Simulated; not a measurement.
## Li(110): dipole of the cell against applied field, fitted and tested on a withheld row

System: Li(110), 6 Li in the cell. Cell as run: a = 3.022, b = 3.022, c = 30.339 Å, angles 90.0, 90.0, 70.5°, 6 atoms. From the study “How Li(110) screens a field”.

Method: plane-wave DFT, PBE, built-in PAW; screening of a field by a metal slab. The program's warnings: xc potential rough in thin density. The atoms are held at bulk positions with the tabulated experimental lattice constant.

The table, with one value held back:

| applied field (V/Å) | dipole of the cell (e·Å) |
| --- | --- |
| -0.1 | -0.0796 |
| -0.03 | -0.0239 |
| 0 | 0.0000 |
| 0.03 | ? |
| 0.1 | 0.0796 |
| 0.15 | 0.1195 |

**Question.** Fit the rows given and predict the dipole of the cell at applied field = 0.03 V/Å.

**Law.** In a weak field the induced dipole is proportional to the field, so the points should lie on a straight line whose intercept is the permanent dipole. In symbols, p = c0 + c1 F, with dipole of the cell in e·Å.

**Fit.** Least squares on 5 rows: the means are 0.024 for F and 0.01912 for the value; the sums about the means are Sxx = 0.04052 and Sxy = 0.0322676. So c1 = Sxy/Sxx = 0.796338 and c0 = 0.01912 − c1 × 0.024 = 7.8973e-6.

| applied field (V/Å) | computed | fit | computed − fit |
| --- | --- | --- | --- |
| -0.1 | -0.0796 | -0.07963 | 0.00003 |
| -0.03 | -0.0239 | -0.02388 | -0.00002 |
| 0 | 0.0000 | 0.00001 | -0.00001 |
| 0.1 | 0.0796 | 0.07964 | -0.00004 |
| 0.15 | 0.1195 | 0.11946 | 0.00004 |

The slope, 0.796 e Å²/V, is the response of the cell; times 14.40 eV Å it is a polarisability volume α of 11.5 Å³. Over the cell's area of 8.613 Å², 4πα/A = 16.7 Å, which in a slab model is d (1 − 1/ε).

**Prediction.** At applied field = 0.03 V/Å the law predicts 0.02390 e·Å. The computed value is 0.0239 e·Å, within one unit of its last digit of the prediction. The row lies between fitted rows, so this is an interpolation. The miss is of the size of the rounding of the printed values.

Measured cost of this study's runs, whether or not they are used above (SCF, PBE, Li, 6 atoms, k-mesh 18×18×1, cutoff 420 eV): 6 runs, 18 to 23 s each, on 2 threads of Arm Neoverse V2, shared host.

[Hosts, paths, dates, database ids (printed as entryN), source tags and the programs' standing remarks are cut or masked in the printed files.]

[Maps of the electrostatic potential energy from the program leave out the sawtooth potential of an applied field or a dipole correction, so their vacuum need not be flat; planar profiles and work functions include it.]
